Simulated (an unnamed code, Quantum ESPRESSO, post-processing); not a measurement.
# Thickness dependence of 1T-SnS2, part 3 of 8

Aim: screening, gap and ionisation potential of 1T-SnS2 against the number of layers.

Quantum ESPRESSO 7.5; plane-wave DFT, PBEsol, GBRV ultrasoft pseudopotentials; geometry by the unnamed code with PAW datasets.

So far. Step 3 (Self-consistent run, 1 layer: no field): The run needed 15 iterations to bring the estimated error under 1e-09 Ry; the largest force on any atom, held or free, is 0.25 eV/Å. Step 6 (Potential by pp.x, 1 layer): The slope in the vacuum is 0.100 eV/Å for an applied 0.10 V/Å, as it should be.

## (7) Band structure, 1 layer: no field

The density is frozen and the levels are solved along a path.

Input file n1.f0.bands.in:

```
&control
  prefix = 'n1.f0.bands'
  outdir = './out'
  pseudo_dir = './pseudo'
  calculation = 'bands'
  tefield = .true.
  dipfield = .true.
/
&system
  ibrav = 0
  nat = 3
  ntyp = 2
  ecutwfc = 40
  ecutrho = 200
  occupations = 'smearing'
  smearing = 'fd'
  degauss = 0.004
  edir = 3
  emaxpos = 0.97
  eopreg = 0.04
  eamp = 0.0
  nbnd = 17
/
&electrons
  conv_thr = 1e-07
  mixing_beta = 0.4
  electron_maxstep = 120
  mixing_mode = 'local-TF'
/
ATOMIC_SPECIES
  S   32.0600  s_pbesol_v1.4.uspp.F.UPF
  Sn  118.7100  sn_pbesol_v1.4.uspp.F.UPF
CELL_PARAMETERS angstrom
  3.70263904908771 0.00000000000000 -0.00000000000000
  -1.85131952454385 3.20657947755421 -0.00000000000000
  -0.00000000000000 -0.00000000000000 18.81516684270000
ATOMIC_POSITIONS crystal
  S   0.666666666667 0.333333333333 0.421447600542
  Sn  0.000000000000 0.000000000000 0.500000012581
  S   0.333333333333 0.666666666667 0.578552386877
K_POINTS crystal_b
4
  0.0000000000 0.0000000000 0.0000000000 12
  0.5000000000 0.0000000000 0.0000000000 12
  0.3333333333 0.3333333333 0.0000000000 12
  0.0000000000 0.0000000000 0.0000000000 1
```

The run is started by

```bash
> cp -r out/n1.f0.save out/n1.f0.bands.save
> cp out/n1.f0.xml out/n1.f0.bands.xml
> OMP_NUM_THREADS=1 mpirun -n 4 pw.x -nk 4 -in n1.f0.bands.in > n1.f0.bands.out
```

The log of the run:

```text
[banner, memory and clock lines left out]
Program PWSCF v.7.5 starts

          URL

     Presently no symmetry can be used with electric field

     Atomic positions and unit cell read from directory:
     ./out/n1.f0.bands.save/

     G-vector sticks info

     bravais-lattice index     =            0
     lattice parameter (alat)  =       6.9970  a.u.
     unit-cell volume          =    1507.5026 (a.u.)^3
     number of atoms/cell      =            3
     number of atomic types    =            2
     number of electrons       =        26.00
     number of Kohn-Sham states=           17
     kinetic-energy cutoff     =      40.0000  Ry
     charge density cutoff     =     200.0000  Ry
     Exchange-correlation= SLA  PW   PSX  PSC
                           (   1   4  10   8   0   0   0)

     celldm(1)=   6.996974  celldm(2)=   0.000000  celldm(3)=   0.000000
     celldm(4)=   0.000000  celldm(5)=   0.000000  celldm(6)=   0.000000

     crystal axes: (cart. coord. in units of alat)
               a(1) = (   1.000000   0.000000  -0.000000 )
               a(2) = (  -0.500000   0.866025  -0.000000 )
               a(3) = (  -0.000000  -0.000000   5.081556 )

     reciprocal axes: (cart. coord. in units 2 pi/alat)
               b(1) = (  1.000000  0.577350  0.000000 )
               b(2) = (  0.000000  1.154701  0.000000 )
               b(3) = (  0.000000  0.000000  0.196790 )

     PseudoPot. # 1 for S  read from file:
     ./pseudo/s_pbesol_v1.4.uspp.F.UPF
     Pseudo is Ultrasoft + core correction, Zval =  6.0
     Generated by new atomic code, or converted to UPF format
     Using radial grid of  907 points,  6 beta functions with:
                l(1) =   0
                l(2) =   0
                l(3) =   1
                l(4) =   1
                l(5) =   2
                l(6) =   2
     Q(r) pseudized with  8 coefficients,  rinner =    1.300   1.300   1.300
                                                       1.300   1.300

     PseudoPot. # 2 for Sn read from file:
     ./pseudo/sn_pbesol_v1.4.uspp.F.UPF
     Pseudo is Ultrasoft + core correction, Zval = 14.0
     Generated by new atomic code, or converted to UPF format
     Using radial grid of  891 points,  6 beta functions with:
                l(1) =   0
                l(2) =   0
                l(3) =   1
                l(4) =   1
                l(5) =   2
                l(6) =   2
     Q(r) pseudized with  8 coefficients,  rinner =    1.350   1.350   1.350
                                                       1.350   1.350

     atomic species   valence    mass     pseudopotential
     S                 6.00    32.06000     S ( 1.00)
     Sn               14.00   118.71000     Sn( 1.00)

     No symmetry found

   Cartesian axes

     site n.     atom                  positions (alat units)
         1        S      tau(   1) = (   0.5000000   0.2886751   2.1416095  )
         2        Sn     tau(   2) = (   0.0000000   0.0000000   2.5407780  )
         3        S      tau(   3) = (  -0.0000000   0.5773503   2.9399462  )

     number of k points=    37  Fermi-Dirac smearing, width (Ry)=  0.0040
                       cart. coord. in units 2pi/alat
        k(    1) = (   0.0000000   0.0000000   0.0000000), wk =   0.0540541
        k(    2) = (   0.0416667   0.0240563   0.0000000), wk =   0.0540541
        k(    3) = (   0.0833333   0.0481125   0.0000000), wk =   0.0540541
        k(    4) = (   0.1250000   0.0721688   0.0000000), wk =   0.0540541
        k(    5) = (   0.1666667   0.0962250   0.0000000), wk =   0.0540541
        k(    6) = (   0.2083333   0.1202813   0.0000000), wk =   0.0540541
        k(    7) = (   0.2500000   0.1443376   0.0000000), wk =   0.0540541
        k(    8) = (   0.2916667   0.1683938   0.0000000), wk =   0.0540541
        k(    9) = (   0.3333333   0.1924501   0.0000000), wk =   0.0540541
        k(   10) = (   0.3750000   0.2165064   0.0000000), wk =   0.0540541
        k(   11) = (   0.4166667   0.2405626   0.0000000), wk =   0.0540541
        k(   12) = (   0.4583333   0.2646189   0.0000000), wk =   0.0540541
        k(   13) = (   0.5000000   0.2886751   0.0000000), wk =   0.0540541
        k(   14) = (   0.4861111   0.3127314   0.0000000), wk =   0.0540541
        k(   15) = (   0.4722222   0.3367877   0.0000000), wk =   0.0540541
        k(   16) = (   0.4583333   0.3608439   0.0000000), wk =   0.0540541
        k(   17) = (   0.4444444   0.3849002   0.0000000), wk =   0.0540541
        k(   18) = (   0.4305556   0.4089564   0.0000000), wk =   0.0540541
        k(   19) = (   0.4166667   0.4330127   0.0000000), wk =   0.0540541
        k(   20) = (   0.4027778   0.4570690   0.0000000), wk =   0.0540541
        k(   21) = (   0.3888889   0.4811252   0.0000000), wk =   0.0540541
        k(   22) = (   0.3750000   0.5051815   0.0000000), wk =   0.0540541
        k(   23) = (   0.3611111   0.5292377   0.0000000), wk =   0.0540541
        k(   24) = (   0.3472222   0.5532940   0.0000000), wk =   0.0540541
        k(   25) = (   0.3333333   0.5773503   0.0000000), wk =   0.0540541
        k(   26) = (   0.3055556   0.5292377   0.0000000), wk =   0.0540541
        k(   27) = (   0.2777778   0.4811252   0.0000000), wk =   0.0540541
        k(   28) = (   0.2500000   0.4330127   0.0000000), wk =   0.0540541
        k(   29) = (   0.2222222   0.3849002   0.0000000), wk =   0.0540541
        k(   30) = (   0.1944444   0.3367877   0.0000000), wk =   0.0540541
        k(   31) = (   0.1666667   0.2886751   0.0000000), wk =   0.0540541
        k(   32) = (   0.1388889   0.2405626   0.0000000), wk =   0.0540541
        k(   33) = (   0.1111111   0.1924501   0.0000000), wk =   0.0540541
        k(   34) = (   0.0833333   0.1443376   0.0000000), wk =   0.0540541
        k(   35) = (   0.0555556   0.0962250   0.0000000), wk =   0.0540541
        k(   36) = (   0.0277778   0.0481125   0.0000000), wk =   0.0540541
        k(   37) = (   0.0000000   0.0000000   0.0000000), wk =   0.0540541

     Dense  grid:    72125 G-vectors     FFT dimensions: (  32,  32, 162)

     Smooth grid:    51545 G-vectors     FFT dimensions: (  30,  30, 144)

     The potential is recalculated from file :
     ./out/n1.f0.bands.save/charge-density

     negative rho (up, down):  4.590E-05 0.000E+00

     Adding external electric field

     Computed dipole along edir(3) :
        Dipole               -0.0000 Ry au,         -0.0000 Debye
        Dipole field         -0.0000 Ry au,

        Potential amp.        0.0000 Ry
        Total length         34.1333 bohr

     Starting wfcs are   17 randomized atomic wfcs

     Band Structure Calculation
     Davidson diagonalization with overlap

[...]
-3.5830  -3.4850  -3.3898  -3.0185  -2.9184  -0.5018   0.9287   2.4142
     2.5056

          k = 0.0833 0.0481 0.0000 (  6389 PWs)   bands (ev):

   -23.5153 -23.5079 -23.4732 -23.4540 -23.4513 -16.0400 -14.3363  -7.7209
    -3.8993  -3.5502  -3.5490  -3.2352  -2.8717  -0.2888   1.2132   2.3366
     2.6305

          k = 0.1250 0.0722 0.0000 (  6388 PWs)   bands (ev):

   -23.5200 -23.5037 -23.4699 -23.4566 -23.4508 -15.9482 -14.2730  -7.7626
    -4.3971  -3.7512  -3.5480  -3.5140  -2.8452  -0.0977   1.5007   2.3969
     2.8165

          k = 0.1667 0.0962 0.0000 (  6404 PWs)   bands (ev):

   -23.5266 -23.4987 -23.4668 -23.4583 -23.4496 -15.8215 -14.1899  -7.8433
    -4.9098  -3.9683  -3.8912  -3.4683  -2.8449  -0.0465   1.6828   2.6940
     3.0345

          k = 0.2083 0.1203 0.0000 (  6408 PWs)   bands (ev):

   -23.5347 -23.4936 -23.4676 -23.4555 -23.4474 -15.6621 -14.0929  -7.9823
    -5.3878  -4.2153  -4.1860  -3.4172  -2.8663  -0.1593   1.8290   3.0590
     3.2506

          k = 0.2500 0.1443 0.0000 (  6428 PWs)   bands (ev):

   -23.5437 -23.4894 -23.4710 -23.4497 -23.4439 -15.4734 -13.9904  -8.1923
    -5.8053  -4.4843  -4.3931  -3.3666  -2.9021  -0.3732   1.9439   3.3032
     3.4343

          k = 0.2917 0.1684 0.0000 (  6436 PWs)   bands (ev):

   -23.5529 -23.4865 -23.4746 -23.4434 -23.4391 -15.2606 -13.8928  -8.4654
    -6.1592  -4.6744  -4.5808  -3.3227  -2.9450  -0.6213   1.9945   3.3766
     3.5677

          k = 0.3333 0.1925 0.0000 (  6454 PWs)   bands (ev):

   -23.5617 -23.4847 -23.4780 -23.4374 -23.4336 -15.0314 -13.8128  -8.7696
    -6.4587  -4.7805  -4.7423  -3.2913  -2.9885  -0.8614   1.9842   3.3586
     3.6498

          k = 0.3750 0.2165 0.0000 (  6440 PWs)   bands (ev):

   -23.5693 -23.4839 -23.4808 -23.4321 -23.4282 -14.7974 -13.7636  -9.0616
    -6.7077  -4.8728  -4.8172  -3.2758  -3.0274  -1.0680   1.9403   3.3284
     3.6918

          k = 0.4167 0.2406 0.0000 (  6450 PWs)   bands (ev):

   -23.5752 -23.4835 -23.4829 -23.4282 -23.4237 -14.5771 -13.7544  -9.3010
    -6.8993  -4.9684  -4.8117  -3.2749  -3.0578  -1.2246   1.8903   3.3298
     3.7087

          k = 0.4583 0.2646 0.0000 (  6446 PWs)   bands (ev):

   -23.5789 -23.4843 -23.4834 -23.4256 -23.4208 -14.4023 -13.7791  -9.4572
    -7.0212  -5.0268  -4.7931  -3.2812  -3.0772  -1.3216   1.8530   3.3805
     3.6536

          k = 0.5000 0.2887 0.0000 (  6464 PWs)   bands (ev):

   -23.5802 -23.4847 -23.4834 -23.4248 -23.4197 -14.3297 -13.7994  -9.5114
    -7.0632  -5.0464  -4.7839  -3.2848  -3.0838  -1.3544   1.8394   3.4533
     3.5347

          k = 0.4861 0.3127 0.0000 (  6454 PWs)   bands (ev):

   -23.5797 -23.4844 -23.4839 -23.4249 -23.4200 -14.3252 -13.7977  -9.5129
    -7.0565  -5.0807  -4.7898  -3.2806  -3.1058  -1.3210   1.8792   3.4694
     3.5401

          k = 0.4722 0.3368 0.0000 (  6453 PWs)   bands (ev):

   -23.5782 -23.4852 -23.4835 -23.4250 -23.4210 -14.3118 -13.7929  -9.5178
    -7.0363  -5.1768  -4.8086  -3.2701  -3.1671  -1.2267   1.9941   3.5184
     3.5564

          k = 0.4583 0.3608 0.0000 (  6459 PWs)   bands (ev):

   -23.5757 -23.4875 -23.4820 -23.4253 -23.4224 -14.2898 -13.7854  -9.5263
    -7.0028  -5.3179  -4.8439  -3.2577  -3.2550  -1.0866   2.1719   3.5604
     3.5846

          k = 0.4444 0.3849 0.0000 (  6461 PWs)   bands (ev):

   -23.5724 -23.4905 -23.4799 -23.4257 -23.4244 -14.2596 -13.7761  -9.5391
    -6.9563  -5.4844  -4.9006  -3.3521  -3.2475  -0.9210   2.3946   3.4678
     3.6267

          k = 0.4306 0.4090 0.0000 (  6455 PWs)   bands (ev):

   -23.5684 -23.4943 -23.4773 -23.4269 -23.4262 -14.2220 -13.7661  -9.5565
    -6.8971  -5.6588  -4.9841  -3.4411  -3.2421  -0.7505   2.6395   3.3753
     3.6874

          k = 0.4167 0.4330 0.0000 (  6459 PWs)   bands (ev):

   -23.5638 -23.4988 -23.4741 -23.4297 -23.4269 -14.1777 -13.7570  -9.5790
    -6.8258  -5.8270  -5.0966  -3.5087  -3.2426  -0.5930   2.8782   3.2944
     3.7760

          k = 0.4028 0.4571 0.0000 (  6461 PWs)   bands (ev):

   -23.5587 -23.5037 -23.4705 -23.4329 -23.4276 -14.1279 -13.7507  -9.6059
    -6.7432  -5.9786  -5.2354  -3.5484  -3.2504  -0.4616   3.0782   3.2338
     3.9044

          k = 0.3889 0.4811 0.0000 (  6465 PWs)   bands (ev):

   -23.5533 -23.5091 -23.4665 -23.4362 -23.4283 -14.0739 -13.7496  -9.6362
    -6.6507  -6.1063  -5.3926  -3.5604  -3.2661  -0.3628   3.1979   3.2162
     4.0730

          k = 0.3750 0.5052 0.0000 (  6463 PWs)   bands (ev):

   -23.5478 -23.5147 -23.4622 -23.4396 -23.4291 -14.0170 -13.7560  -9.6671
    -6.5508  -6.2055  -5.5572  -3.5484  -3.2907  -0.2971   3.1875   3.2925
     4.2559

          k = 0.3611 0.5292 0.0000 (  6451 PWs)   bands (ev):

   -23.5422 -23.5204 -23.4579 -23.4431 -23.4299 -13.9590 -13.7728  -9.6949
    -6.4489  -6.2743  -5.7148  -3.5178  -3.3246  -0.2596   3.2001   3.3207
     4.4132

          k = 0.3472 0.5533 0.0000 (  6469 PWs)   bands (ev):

   -23.5367 -23.5260 -23.4537 -23.4466 -23.4305 -13.9017 -13.8024  -9.7152
    -6.3600  -6.3126  -5.8430  -3.4736  -3.3681  -0.2429   3.2312   3.3124
     4.5137

          k = 0.3333 0.5774 0.0000 (  6459 PWs)   bands (ev):

   -23.5314 -23.5314 -23.4500 -23.4500 -23.4307 -13.8470 -13.8470  -9.7231
    -6.3222  -6.3222  -5.8977  -3.4204  -3.4204  -0.2389   3.2755   3.2755
     4.5461

          k = 0.3056 0.5292 0.0000 (  6461 PWs)   bands (ev):

   -23.5408 -23.5215 -23.4562 -23.4457 -23.4292 -13.9860 -13.7536  -9.6841
    -6.4403  -6.2673  -5.7278  -3.5448  -3.3024  -0.2436   3.1442   3.3806
     4.4499

          k = 0.2778 0.4811 0.0000 (  6459 PWs)   bands (ev):

   -23.5478 -23.5129 -23.4614 -23.4459 -23.4256 -14.1890 -13.6939  -9.5560
    -6.5615  -6.1392  -5.4212  -3.6751  -3.1910  -0.2401   2.9863   3.4707
     4.2465

          k = 0.2500 0.4330 0.0000 (  6461 PWs)   bands (ev):

   -23.5515 -23.5058 -23.4651 -23.4483 -23.4232 -14.4411 -13.6788  -9.3386
    -6.5739  -5.9718  -5.0799  -3.7764  -3.1078  -0.2192   2.8535   3.5027
     4.0144

          k = 0.2222 0.3849 0.0000 (  6459 PWs)   bands (ev):

   -23.5518 -23.5004 -23.4674 -23.4511 -23.4238 -14.7197 -13.7115  -9.0506
    -6.4565  -5.7964  -4.7295  -3.8105  -3.0674  -0.1826   2.7679   3.4410
     3.7848

          k = 0.1944 0.3368 0.0000 (  6449 PWs)   bands (ev):

   -23.5490 -23.4969 -23.4680 -23.4539 -23.4277 -15.0031 -13.7865  -8.7234
    -6.2104  -5.6276  -4.3882  -3.7520  -3.0736  -0.1330   2.7064   3.2731
     3.5760

          k = 0.1667 0.2887 0.0000 (  6443 PWs)   bands (ev):

   -23.5435 -23.4955 -23.4671 -23.4565 -23.4342 -15.2734 -13.8915  -8.3978
    -5.8490  -5.4466  -4.0733  -3.6074  -3.1188  -0.0712   2.5975   3.0195
     3.4261

          k = 0.1389 0.2406 0.0000 (  6439 PWs)   bands (ev):

   -23.5364 -23.4962 -23.4649 -23.4590 -23.4415 -15.5175 -14.0111  -8.1179
    -5.3934  -5.2068  -3.8028  -3.4141  -3.1849  -0.0042   2.3864   2.7250
     3.3417

          k = 0.1111 0.1925 0.0000 (  6417 PWs)   bands (ev):

   -23.5288 -23.4987 -23.4627 -23.4618 -23.4473 -15.7263 -14.1304  -7.9154
    -4.8716  -4.8693  -3.6016  -3.2395  -3.2187   0.0357   2.0926   2.4528
     3.2190

          k = 0.0833 0.1443 0.0000 (  6399 PWs)   bands (ev):

   -23.5218 -23.5027 -23.4677 -23.4582 -23.4501 -15.8936 -14.2364  -7.7930
    -4.4365  -4.3229  -3.5169  -3.2222  -3.0585  -0.0202   1.7352   2.2898
     2.9733

          k = 0.0556 0.0962 0.0000 (  6387 PWs)   bands (ev):

   -23.5163 -23.5070 -23.4722 -23.4548 -23.4512 -16.0154 -14.3191  -7.7306
    -3.9573  -3.8151  -3.5266  -3.1308  -2.9563  -0.2179   1.3292   2.2932
     2.7012

          k = 0.0278 0.0481 0.0000 (  6389 PWs)   bands (ev):

   -23.5128 -23.5103 -23.4750 -23.4524 -23.4515 -16.0894 -14.3715  -7.7040
    -3.5817  -3.5264  -3.4270  -3.0188  -2.9271  -0.4733   0.9653   2.3991
     2.5214

          k = 0.0000 0.0000 0.0000 (  6389 PWs)   bands (ev):

   -23.5116 -23.5116 -23.4760 -23.4515 -23.4515 -16.1142 -14.3894  -7.6969
    -3.5852  -3.3205  -3.3205  -2.9481  -2.9481  -0.5963   0.8119   2.4617
     2.4617

     XML data file, pseudopotentials, collected wavefunctions

```

This step gave:

| Item | Value |
| --- | --- |
| dipole along the normal | 0 e·Å |
| valence top, on the run's zero | -2.845 eV |
| conduction bottom, on the run's zero | -1.354 eV |
| gap by band count | 1.491 eV |

Band numbers count within the set of bands kept for display. The electronic bands at the labelled points (eV, zero at the highest filled level of the SCF mesh; v1 is the highest filled band, c1 the lowest empty one):

```
  point     v4     v3     v2     v1    c1    c2    c3    c4
      Γ  -0.48  -0.48  -0.10  -0.10  2.25  3.66  5.31  5.31
halfway  -1.64  -1.55  -0.52  -0.06  2.47  4.79  6.15  6.28
      M  -2.20  -1.94  -0.44  -0.24  1.49  4.68  6.30  6.38
halfway  -2.98  -2.25  -0.66  -0.40  2.25  5.72  6.14  6.62
      K  -3.48  -3.05  -0.58  -0.58  2.61  6.12  6.12  7.39
halfway  -2.60  -1.23  -0.76  -0.27  2.77  5.44  5.86  6.27
      Γ  -0.48  -0.48  -0.10  -0.10  2.25  3.66  5.31  5.31
```

The electronic bands as a text plot (rows in eV, shown from -6.9 to 5.3 only):

```
    5.1 |++++++     ++++       +++                    +++++++++++
    4.5 |    +++++++    +++++++                           ++
    4.0 |   +                                               ++++
    3.5 |+++                                                    +
    3.0 |      ++                                   ++++++++
    2.5 | +++++  +++                ++++++++++++++++        ++++
    2.0 |+          +++++       ++++                            +
    1.5 |                +++++++
    1.0 |
    0.5 |
    0.0 |**********************               ********    *******
   -0.5 |*************************************      *************
   -1.0 |   *****                           ************    **
   -1.5 |    **  *****                            **      **
   -2.1 |      **   ****************          ****      **
   -2.6 |        *             **** ***     **    ******
   -3.1 |         ****             *** ***********  **
   -3.6 |             **             ***************
   -4.1 |               *************
   -4.6 |
   -5.1 |***********                                  ***********
   -5.6 |           **                              **
   -6.1 |             ***                       ****
   -6.6 |                ***********************
         Γ                   M           K                      Γ
```

Along this path the valence top lies between Γ and M and the conduction bottom at M.

## (8) Polarisability from the dipole between 0 and 0.1 V/A, 1 layer

This step gave:

| Property | Result |
| --- | --- |
| change of slope in the vacuum | 0.10000 eV/Å |
| polarisability a cell | 4.500 Å³ |
| sheet polarisability 4πα/A | 4.763 Å |

Table of change of the potential energy, second field less first by z:

z (Å), change of the potential energy, second field less first (eV) and a bar from the least value:
```
      0.0     -0.351 #######
      0.5     -0.652 
      1.0     -0.602 #
      1.5     -0.552 ##
      2.0     -0.502 ####
      2.5     -0.452 #####
      3.0     -0.402 ######
      3.5     -0.352 #######
      4.0     -0.302 ########
      4.5     -0.252 #########
      5.0     -0.203 ###########
      5.5     -0.154 ############
      6.0     -0.106 #############
      6.5     -0.064 ##############
      7.0     -0.032 ###############
      7.5     -0.016 ###############
      8.0     -0.009 ###############
      8.5     -0.007 ###############
      9.0     -0.005 ###############
      9.5      0.001 ###############
     10.0      0.006 ################
     10.5      0.007 ################
     11.0      0.011 ################
     11.5      0.020 ################
     12.0      0.043 ################
     12.5      0.079 #################
     13.0      0.124 ##################
     13.5      0.172 ###################
     14.0      0.222 #####################
     14.5      0.272 ######################
     15.0      0.322 #######################
     15.5      0.372 ########################
     16.0      0.422 #########################
     16.5      0.472 ##########################
     17.0      0.522 ############################
     17.5      0.572 #############################
     18.0      0.622 ##############################
     18.5      0.206 ####################
```

[end of part 3 of 8]

[Logs are printed without paths, hosts, clocks, repeated set-up lines and the standing remarks that a program may print on its own settings, such as how far it seeks lower states.]

[Hosts, paths, dates, database ids (printed as entryN), source tags and the programs' standing remarks are cut or masked in the printed files.]

[Maps of the electrostatic potential energy from the unnamed code leave out the sawtooth potential of an applied field or a dipole correction, so their vacuum need not be flat; planar profiles and work functions include it.]
